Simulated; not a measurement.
# WO2 monolayer (1T): modes against biaxial strain in the plane of the sheet, part 2 of 3

Wanted: the shifts of the zone-centre modes of WO2 monolayer (1T) with strain.

DFT LDA, scalar-relativistic, plane waves, PAW; PAW set soft_1.

So far: The starting structure; A rough relaxation first; Bringing the structure to rest.

## 4. Tight relaxation

Phonons need small forces and stress, so the relaxation is finished with tight tolerances on 18×18×1 k points.

input.yaml reads:

```yaml
crystal:
  lattice:
    - [2.8549170673, 0.0, 0.0]
    - [-1.4274585337, 2.4724307059, 0.0]
    - [0.0, 0.0, 28.308]
  atoms:
    - { symbol: W, position: [0.0, 0.0, 0.3532570298] }
    - { symbol: O, position: [0.3333333333, 0.6666666667, 0.3950417703] }
    - { symbol: O, position: [0.6666666667, 0.3333333333, 0.3114722893] }
  periodic: [true, true, false]
kpoints:
  mp_grid: { grid: [18, 18, 1] }
hamiltonian:
  xc: lda
  pseudopotentials: { kind: paw, paw: { folder: soft_1 }, xc_functional: pbe }
scf:
  occupations: { method: methfessel_paxton, width: 0.2 }
output:
  forces: true
  stress: true
  eigenvalues: true
  write_density: true
  write_potential: true
  elf: true
  volumetric_format: npy
relax:
  adjacent_minimum: "off"
  f_tol: 0.001
  max_steps: 60
  cell: { stress_2d_tol: 0.002 }
```

The run is started by

```
> dft run input.yaml --threads 4 --pin off --max-ram 16384MiB --backend cpu --events-out ev --progress --plain --runs-dir out
```

Numbers of over 12 decimals in the logs are rounded to 6 here.

Output:

```text
[...]
Crystal: 3 atoms, lattice volume = 199.814 Å³
Basis set: ecut = 420 eV, 3923 PW (Γ)
Bands: 17, of which v1, the nominal top of the filled ones, is band 13 counted from 1 (12 counted from 0)
Symmetry: 12 space group operations
[...]
k-points: 37 of 324
[...]
--- Relaxed structure (2 steps of the walk, 2 accepted, 1 SCFs on fresh bases) ---
[...]
cell:  # Å, volume = 199.7641 Å³
    - [2.854557, 2.8863779399689932e-11, 0]
    - [-1.427279, 2.472119, 0]
    - [0, 0, 28.308]
  atoms:
    - { symbol: W, position: [0, 0, 0.353257] }
    - { symbol: O, position: [0.333333, 0.666667, 0.395048] }
    - { symbol: O, position: [0.666667, 0.333333, 0.311466] }
[key lines of the parts left out:]
SCF converged after 6 iterations
Free energy (F): -11240.971513 eV
Fermi energy:    -6.251735 eV
P = ½ c Tr σ = 0.0010 N/m
```

The job ended after 2.7 s (4 threads of AMD EPYC 9R45, shared host; peak memory 0.59 GiB).

Little changed from the start: no atom moved by 0.005 Å and no cell edge by 0.1 %.

This step gave:

* area per atom: 2.352 Å²

ELF in the ac plane at fractional y = 0.333, with atoms of O within 0.2 Å of it. It is the smooth field of the valence electrons, not physical close to the nuclei.

Values, 24 rows by 15 columns, each cell a mean:
```
0.00 0.00 0.00 0.00 0.00 0.00 0.00 0.00 0.00 0.00 0.00 0.00 0.00 0.00 0.00
0.00 0.00 0.00 0.00 0.00 0.00 0.00 0.00 0.00 0.00 0.00 0.00 0.00 0.00 0.00
0.00 0.00 0.00 0.00 0.00 0.00 0.00 0.00 0.00 0.00 0.00 0.00 0.00 0.00 0.00
0.00 0.00 0.00 0.00 0.00 0.00 0.00 0.00 0.00 0.00 0.00 0.00 0.00 0.00 0.00
0.00 0.00 0.00 0.00 0.00 0.00 0.00 0.00 0.00 0.00 0.00 0.00 0.00 0.00 0.00
0.00 0.00 0.00 0.00 0.00 0.00 0.00 0.00 0.00 0.00 0.00 0.00 0.00 0.00 0.00
0.00 0.00 0.00 0.00 0.00 0.00 0.00 0.00 0.00 0.00 0.00 0.00 0.00 0.00 0.00
0.00 0.00 0.00 0.00 0.00 0.00 0.00 0.00 0.00 0.00 0.00 0.00 0.00 0.00 0.00
0.00 0.00 0.00 0.00 0.00 0.00 0.00 0.00 0.00 0.00 0.00 0.00 0.00 0.00 0.00
0.00 0.00 0.00 0.00 0.00 0.00 0.00 0.00 0.00 0.00 0.00 0.00 0.00 0.00 0.00
0.00 0.00 0.00 0.00 0.00 0.00 0.00 0.00 0.00 0.00 0.00 0.00 0.00 0.00 0.00
0.00 0.00 0.00 0.00 0.00 0.00 0.00 0.00 0.00 0.00 0.00 0.00 0.00 0.00 0.00
0.00 0.00 0.00 0.00 0.00 0.00 0.00 0.00 0.00 0.00 0.00 0.00 0.00 0.00 0.00
0.16 0.24 0.28 0.28 0.24 0.16 0.08 0.03 0.01 0.01 0.00 0.00 0.01 0.03 0.08
0.40 0.50 0.55 0.55 0.50 0.40 0.27 0.16 0.09 0.07 0.06 0.07 0.09 0.16 0.27
0.23 0.30 0.36 0.36 0.30 0.22 0.21 0.27 0.35 0.40 0.41 0.40 0.35 0.27 0.21
0.42 0.18 0.10 0.10 0.18 0.43 0.69 0.80 0.78 0.65 0.57 0.65 0.78 0.80 0.69
0.12 0.03 0.01 0.01 0.03 0.12 0.25 0.37 0.45 0.50 0.52 0.50 0.45 0.37 0.25
0.00 0.00 0.00 0.00 0.00 0.00 0.00 0.01 0.01 0.02 0.02 0.02 0.01 0.01 0.00
0.00 0.00 0.00 0.00 0.00 0.00 0.00 0.00 0.00 0.00 0.00 0.00 0.00 0.00 0.00
0.00 0.00 0.00 0.00 0.00 0.00 0.00 0.00 0.00 0.00 0.00 0.00 0.00 0.00 0.00
0.00 0.00 0.00 0.00 0.00 0.00 0.00 0.00 0.00 0.00 0.00 0.00 0.00 0.00 0.00
0.00 0.00 0.00 0.00 0.00 0.00 0.00 0.00 0.00 0.00 0.00 0.00 0.00 0.00 0.00
0.00 0.00 0.00 0.00 0.00 0.00 0.00 0.00 0.00 0.00 0.00 0.00 0.00 0.00 0.00
```
Columns run along a (2.9 Å), rows up along c (28.3 Å). Atoms in or near the plane, at fractional coordinates: O at (0.67, 0.31).

Electrostatic potential energy in the ac plane at fractional y = 0.333, with atoms of O within 0.2 Å of it. With pseudopotentials it is smooth inside the atoms' cores, unlike the true potential.

Values in eV, 24 rows by 15 columns, each cell a mean:
```
  0   0   0   0   0   0   0   0   0   0   0   0   0   0   0
  0   0   0   0   0   0   0   0   0   0   0   0   0   0   0
  0   0   0   0   0   0   0   0   0   0   0   0   0   0   0
  0   0   0   0   0   0   0   0   0   0   0   0   0   0   0
  0   0   0   0   0   0   0   0   0   0   0   0   0   0   0
  0   0   0   0   0   0   0   0   0   0   0   0   0   0   0
  0   0   0   0   0   0   0   0   0   0   0   0   0   0   0
  0   0   0   0   0   0   0   0   0   0   0   0   0   0   0
  0   0   0   0   0   0   0   0   0   0   0   0   0   0   0
  0   0   0   0   0   0   0   0   0   0   0   0   0   0   0
  0   0   0   0   0   0   0   0   0   0   0   0   0   0   0
  0   0   0   0   0   0   0   0   0   0   0   0   0   0   0
  0   0   0   0   0   0   0   0   0   0   0   0   0   0   0
 -1  -1  -1  -1  -1  -1  -1  -1  -1  -1  -1  -1  -1  -1  -1
 -8 -10 -11 -11  -9  -8  -7  -5  -5  -4  -4  -4  -4  -5  -6
-21 -22 -23 -23 -22 -21 -17 -13 -12 -11 -11 -11 -12 -13 -17
 -6  -6  -7  -7  -6  -6  -9 -19 -22 -23 -23 -23 -22 -19  -9
  0   0   0   0   0   0   0  -1  -1  -2  -2  -2  -1  -1   0
  0   0   0   0   0   0   0   0   0   0   0   0   0   0   0
  0   0   0   0   0   0   0   0   0   0   0   0   0   0   0
  0   0   0   0   0   0   0   0   0   0   0   0   0   0   0
  0   0   0   0   0   0   0   0   0   0   0   0   0   0   0
  0   0   0   0   0   0   0   0   0   0   0   0   0   0   0
  0   0   0   0   0   0   0   0   0   0   0   0   0   0   0
```
Columns run along a (2.9 Å; values clipped at the 3rd and 97th percentile), rows up along c (28.3 Å). Atoms in or near the plane, at fractional coordinates: O at (0.67, 0.31).

Valence density in the ac plane at fractional y = 0.333, with atoms of O within 0.2 Å of it. It is the smooth field of the valence electrons, not physical close to the nuclei.

Ten steps, logarithmic in the rise over the least value, from '0' (0.0 e/Å³) to '9' (5.7 e/Å³), each cell a mean:
```
000000000000000
000000000000000
000000000000000
000000000000000
000000000000000
000000000000000
000000000000000
000000000000000
000000000000000
000000000000000
000000000000000
000000000000000
000000000000000
111111100000001
455554332222233
566665545555545
433334578999875
000000122333221
000000000000000
000000000000000
000000000000000
000000000000000
000000000000000
000000000000000
```
Columns run along a (2.9 Å), rows up along c (28.3 Å). Atoms in or near the plane, at fractional coordinates: O at (0.67, 0.31).

The largest force component left is 0.059 meV/Å, within the tolerances set.

## 5. Zone-centre response at rest

Phonons follow from the second derivative of the energy, found here by linear response.

The modes at rest are the reference of the series.

input.yaml, the sections that differ from step 4:

```yaml
crystal:
  lattice:
    - [2.8545574223, 0.0, 0.0]
    - [-1.4272787112, 2.4721192442, 0.0]
    - [0.0, 0.0, 28.308]
  atoms:
    - { symbol: W, position: [0.0, 0.0, 0.3532570298] }
    - { symbol: O, position: [0.3333333333, 0.6666666667, 0.3950480672] }
    - { symbol: O, position: [0.6666666667, 0.3333333333, 0.3114659924] }
  periodic: [true, true, false]
output:
  eigenvalues: true
phonons:
  method: dfpt
# kpoints, hamiltonian, scf: as in step 4
# relax: removed
```

Output:

```text
Warning: crystal.symmetry: narrowed to the stabiliser of the run's FFT grids — unitary ops 12 → 6. A phonons.method: dfpt run fills in the rows of the dynamical matrix that it does not solve by its symmetry operations, which is exact only for operations that map its FFT grids onto themselves: filled in by any other, the frequencies could depend on the order in which like atoms are typed, or, by more than the grids' own error, on where the crystal sits among the grids' points. Excluded: 6 operations. The run can therefore solve more perturbations, solve them on more k-points, or both, and cost more. [rest of the remark cut]
[...]
Crystal: 3 atoms, lattice volume = 199.764 Å³
Basis set: ecut = 420 eV, 3923 PW (Γ), exchange–correlation on 40×40×384 points (8 copies of the dense FFT grid, shifted against one another)
Bands: 17, of which v1, the nominal top of the filled ones, is band 13 counted from 1 (12 counted from 0)
Symmetry: 12 space group operations
k-points: 91 of 324 (irreducible under 2 space group operations, time reversal used)
[...]
SCF iter   1: F=—  HF=-11243.316633 eV  |F-HF|=—  |Δ(HF+E_count)|=         —  Δρ=6.77e-2  dr2=9.90e0  ethr=3.10e-3  ⟨swp⟩=11.6  Hψ=13344  notcnv=0
[...]
SCF iter  10: F=-11240.971462 eV  HF=-11240.971462 eV  |F-HF|=2.91e-11  |Δ(HF+E_count)|=  3.53e-10  S|Δr|=    0.00e0  Δρ=2.79e-8  dr2=1.14e-12  ethr=1.00e-12  ⟨swp⟩=16.9  Hψ=14816  notcnv=0
SCF 1 converged in 10 iterations: F = -11240.971462 eV  dr2 = 1.14e-12
[...]
DFPT response loops at Γ: preconditioner auto → none (partly filled bands, converged f_vac=0.812); β = 0.50; Broyden in place of MSR1
SCF converged after 10 iterations
[...]
Free energy (F): -11240.971462 eV
[...]
Internal energy: -11240.970313 eV  (E = F + TS)
E sigma→0 (E₀):  -11240.971175 eV
Entropy (-TS):   -0.001149 eV (-0.383 meV/atom)
Fermi energy:    -6.251777 eV
[...]
--- Band table (eV; the first three rows and the last of 91) ---
  k-point 0: bands = [... 9 lower, -10.6734, -9.7537, -9.7537, -6.7144, -6.7144, -5.5353, -2.5071, -1.5864]
  k-point 1: bands = [... 9 lower, -10.5660, -9.9971, -9.8507, -6.7216, -6.5942, -5.5220, -2.3397, -1.7322]
  k-point 2: bands = [... 9 lower, -10.6291, -10.3087, -10.0849, -6.7885, -6.2843, -5.4605, -2.1446, -1.7223]
  k-point 90: bands = [... 9 lower, -12.1066, -11.5946, -10.5405, -6.3346, -5.7074, -3.5104, -1.0822, -0.4249]
--- Phonons (Γ-DFPT): 6 representative perturbations + reference, on 91 of 324 k-points (Σ response iterations 35) ---
  ASR residual: 3.547e-5 → 0.000e0 eV/Å²; symmetrization residual: 1.613e-5 eV/Å²
  The last average, over the group as it would stand without the narrowing to the FFT grids, took up to 4.038e-7 eV/Å² of the zone centre's force constants
  ASR residual per site (eV/Å²): 1.94e-5 3.46e-5 3.55e-5
  Γ frequencies (cm⁻¹): 0.00 0.00 0.00 354.88 354.88 411.68 411.68 586.37 627.12
  non-analytic LO–TO correction: not included (Born effective charges unavailable; polar crystals: no LO–TO splitting at Γ)
```

Elapsed: 20 s, on 4 threads; peak memory 1.2 GiB; 75 s of CPU time.

Numbers from this step:

- sum-rule residual before enforcement: 3.55e-5 eV/Å²
- point group: -3m
- highest optical mode at the zone centre (no LO-TO term): 627.1 cm⁻¹
- lowest optical zone-centre mode: 354.9 cm⁻¹

Patterns of degenerate modes are one choice out of their space. The modes at Γ (shares of kinetic energy by element, %):

```
mode  frequency (cm⁻¹)  symmetry  W %  O %
   1               0.0  acoustic   85   15
   2               0.0  acoustic   85   15
   3               0.0  acoustic   85   15
   4             354.9        Eu   15   85
   5             354.9        Eu   15   85
   6             411.7        Eg    0  100
   7             411.7        Eg    0  100
   8             586.4       A2u   15   85
   9             627.1       A1g    0  100
```

Displacements in mode 5 (354.9 cm⁻¹), the largest set to 1:
```
W1  -0.17  0.00  0.00
O2   1.00  0.00  0.00
O3   1.00  0.00  0.00
```

Displacements in mode 6 (411.7 cm⁻¹), the largest set to 1:
```
W1   0.00  0.00  0.00
O2   1.00  0.21  0.00
O3  -1.00 -0.21  0.00
```

Before it was imposed, the acoustic sum rule was missed by 3.5e-5 eV/Å². Small misses are needed for a sound result but don't prove that mesh and cutoff are converged. The lowest optical mode is real, 355 cm⁻¹.

## 6. A member of the series: biaxial strain of +5 % in the plane of the sheet

The cell takes a biaxial strain of +5 % in the plane of the sheet. The cell is held, and the atoms relax in it.

input.yaml, the sections that differ from step 5:

```yaml
crystal:
  lattice:
    - [2.9972852933, 0.0, 0.0]
    - [-1.4986426467, 2.5957252064, 0.0]
    - [0.0, 0.0, 28.308]
  atoms:
    - { symbol: W, position: [0.0, 0.0, 0.3532570298] }
    - { symbol: O, position: [0.3333333333, 0.6666666667, 0.3927377283] }
    - { symbol: O, position: [0.6666666667, 0.3333333333, 0.3137763313] }
  periodic: [true, true, false]
output:
  forces: true
  stress: true
  eigenvalues: true
relax:
  adjacent_minimum: "off"
  f_tol: 0.001
  max_steps: 60
# kpoints, hamiltonian, scf: as in step 5
# phonons: removed
```

Output:

```text
[...]
--- Relaxed structure (4 steps of the walk, 4 accepted, 0 SCFs on fresh bases) ---
  F+E_penalty+E_count = -11240.76280068 eV   max|allowed force component| = 5.370e-5 eV/Å
  cell:  # Å, volume = 220.2399 Å³
    - [2.997285, 2.8867485807833464e-11, 0.0]
    - [-1.498643, 2.595725, 0.0]
    - [0.0, 0.0, 28.308]
  atoms:
    - { symbol: W, position: [0, 0, 0.3532570298] }
    - { symbol: O, position: [0.333333, 0.666667, 0.392094] }
    - { symbol: O, position: [0.666667, 0.333333, 0.314420] }
[key lines of the parts left out:]
SCF converged after 4 iterations
Free energy (F): -11240.762801 eV
Fermi energy:    -5.879390 eV
P = ½ c Tr σ = -8.2972 N/m
```

Elapsed: 3 s, on 4 threads; peak memory 0.6 GiB; 11 s of CPU time.

Step by step:

```csv
step,energy less that of the first step (eV),largest force component (eV/Å)
1,0.0000,0.3395
2,-0.0062,0.0032
3,-0.0062,0.0032
4,-0.0062,0.0001
```

The run keeps the 12 symmetry operations that it works with, so distortions that break them were not tested.

The atoms that moved most (Å):

```
atom     dx     dy      dz  length
  O2  0.000  0.000  -0.018   0.018
  O3  0.000  0.000   0.018   0.018
```

The relaxed structure:

```xyz
3
Lattice="2.9973 0.0000 0.0000 -1.4986 2.5957 0.0000 0.0000 0.0000 28.3080" Properties=species:S:1:pos:R:3
W     0.0000    0.0000   10.0000
O     0.0000    1.7305   11.0994
O     1.4986    0.8652    8.9006
```

This step gave:

```yaml
area_per_atom: 2.593 Å²
```

The largest force component left is 0.054 meV/Å.

## 7. Zone-centre modes of the member: biaxial strain of +5 % in the plane of the sheet

The zone-centre modes follow for biaxial strain of +5 % in the plane of the sheet.

input.yaml, the sections that differ from step 6:

```yaml
crystal:
  lattice:
    - [2.9972852933, 0.0, 0.0]
    - [-1.4986426467, 2.5957252064, 0.0]
    - [0.0, 0.0, 28.308]
  atoms:
    - { symbol: W, position: [0.0, 0.0, 0.3532570298] }
    - { symbol: O, position: [0.3333333333, 0.6666666667, 0.3920943637] }
    - { symbol: O, position: [0.6666666667, 0.3333333333, 0.3144196959] }
  periodic: [true, true, false]
output:
  eigenvalues: true
phonons:
  method: dfpt
# kpoints, hamiltonian, scf: as in step 6
# relax: removed
```

Output:

```text
[...]
Crystal: 3 atoms, lattice volume = 220.240 Å³
Basis set: ecut = 420 eV, 4187 PW (Γ), exchange–correlation on 48×48×384 points (8 copies of the dense FFT grid, shifted against one another)
Bands: 17, of which v1, the nominal top of the filled ones, is band 13 counted from 1 (12 counted from 0)
Symmetry: 12 space group operations
k-points: 91 of 324 (irreducible under 2 space group operations, time reversal used)
[...]
SCF iter   1: F=—  HF=-11243.287035 eV  |F-HF|=—  |Δ(HF+E_count)|=         —  Δρ=6.61e-2  dr2=1.05e1  ethr=3.10e-3  ⟨swp⟩=10.8  Hψ=12859  notcnv=0
[...]
SCF iter  12: F=-11240.762699 eV  HF=-11240.762699 eV  |F-HF|=3.64e-12  |Δ(HF+E_count)|=  4.91e-11  S|Δr|=    0.00e0  Δρ=1.68e-8  dr2=5.45e-13  ethr=1.00e-12  ⟨swp⟩=9.0  Hψ=9268  notcnv=0
SCF 1 converged in 12 iterations: F = -11240.762699 eV  dr2 = 5.45e-13
[...]
SCF converged after 12 iterations
[...]
Free energy (F): -11240.762699 eV
[...]
Internal energy: -11240.759654 eV  (E = F + TS)
E sigma→0 (E₀):  -11240.761938 eV
Entropy (-TS):   -0.003046 eV (-1.015 meV/atom)
Fermi energy:    -5.879451 eV
[...]
--- Band table (eV; the first three rows and the last of 91) ---
  k-point 0: bands = [... 9 lower, -10.2444, -9.7361, -9.7361, -6.5098, -6.5098, -4.6747, -2.6628, -1.1546]
  k-point 1: bands = [... 9 lower, -10.1789, -9.9399, -9.8201, -6.4874, -6.4023, -4.6631, -2.5235, -1.3732]
  k-point 2: bands = [... 9 lower, -10.4948, -10.0287, -9.9785, -6.4641, -6.1228, -4.6357, -2.1854, -1.6586]
  k-point 90: bands = [... 9 lower, -11.5942, -11.2570, -10.1879, -5.8796, -5.2865, -4.2414, -1.1901, -0.8219]
[...]
ASR residual: 2.436e-5 → 0.000e0 eV/Å²; symmetrization residual: 1.167e-5 eV/Å²
[...]
ASR residual per site (eV/Å²): 2.44e-5 1.04e-5 9.48e-6
  Γ frequencies (cm⁻¹): 0.00 0.00 0.00 289.82 289.82 354.23 354.23 523.21 561.22
[...]
```

Wall time 22 s (4 threads); peak memory 1.3 GiB; 84 s of CPU time.

Numbers from this step:

- sum-rule residual before enforcement: 2.44e-5 eV/Å²
- highest optical mode at the zone centre (no LO-TO term): 561.2 cm⁻¹
- lowest optical zone-centre mode: 289.8 cm⁻¹

Patterns of degenerate modes are one choice out of their space. Modes at Γ, with each element's share of the kinetic energy:

```
mode  frequency (cm⁻¹)  symmetry  W %  O %
   1               0.0  acoustic   85   15
   2               0.0  acoustic   85   15
   3               0.0  acoustic   85   15
   4             289.8        Eu   15   85
   5             289.8        Eu   15   85
   6             354.2        Eg    0  100
   7             354.2        Eg    0  100
   8             523.2       A2u   15   85
   9             561.2       A1g    0  100
```

Displacements in mode 5 (289.8 cm⁻¹), the largest set to 1:
```
W1  -0.17  0.00  0.00
O2   1.00  0.00  0.00
O3   1.00  0.00  0.00
```

Displacements in mode 9 (561.2 cm⁻¹), the largest set to 1:
```
W1   0.00  0.00  0.00
O2   0.00  0.00  1.00
O3   0.00  0.00 -1.00
```

The lowest optical mode is real, 290 cm⁻¹, and the highest lies at 561.2 cm⁻¹.

Between step 5 and this run (strain 5 %) the value for the highest optical mode at the zone centre (no LO-TO term) moves from 627 cm⁻¹ to 561 cm⁻¹ (-11 %).

## 8. Relaxation of a member: biaxial strain of -3 % in the plane of the sheet

The cell takes a biaxial strain of -3 % in the plane of the sheet. The cell is held, and the atoms relax in it.

input.yaml, the sections that differ from step 7:

```yaml
crystal:
  lattice:
    - [2.7689206996, 0.0, 0.0]
    - [-1.3844603498, 2.3979556669, 0.0]
    - [0.0, 0.0, 28.308]
  atoms:
    - { symbol: W, position: [0.0, 0.0, 0.3532570298] }
    - { symbol: O, position: [0.3333333333, 0.6666666667, 0.396176396] }
    - { symbol: O, position: [0.6666666667, 0.3333333333, 0.3103376636] }
  periodic: [true, true, false]
output:
  forces: true
  stress: true
  eigenvalues: true
relax:
  adjacent_minimum: "off"
  f_tol: 0.001
  max_steps: 60
# kpoints, hamiltonian, scf: as in step 7
# phonons: removed
```

Output:

```text
[...]
Crystal: 3 atoms, lattice volume = 187.958 Å³
Basis set: ecut = 420 eV, 3671 PW (Γ)
Bands: 17, of which v1, the nominal top of the filled ones, is band 13 counted from 1 (12 counted from 0)
Symmetry: 12 space group operations
[...]
k-points: 37 of 324
[...]
--- Relaxed structure (4 steps of the walk, 4 accepted, 0 SCFs on fresh bases) ---
  F+E_penalty+E_count = -11240.87947764 eV   max|allowed force component| = 1.134e-4 eV/Å
  cell:  # Å, volume = 187.9580 Å³
    - [2.768921, 0.0, 0.0]
    - [-1.384460, 2.397956, 0.0]
    - [0.0, 0.0, 28.308]
  atoms:
    - { symbol: W, position: [0, 0, 0.353257] }
    - { symbol: O, position: [0.333333, 0.666667, 0.396733] }
    - { symbol: O, position: [0.666667, 0.333333, 0.309781] }
[key lines of the parts left out:]
SCF converged after 2 iterations
Free energy (F): -11240.879478 eV
Fermi energy:    -6.587000 eV
P = ½ c Tr σ = 7.4740 N/m
```

The job ended after 2.7 s (4 threads; peak memory 0.56 GiB).

[end of part 2 of 3]

[Logs are printed without paths, hosts, clocks, repeated set-up lines and the standing remarks that a program may print on its own settings, such as how far it seeks lower states.]

[Hosts, paths, dates, database ids (printed as entryN), source tags and the programs' standing remarks are cut or masked in the printed files.]
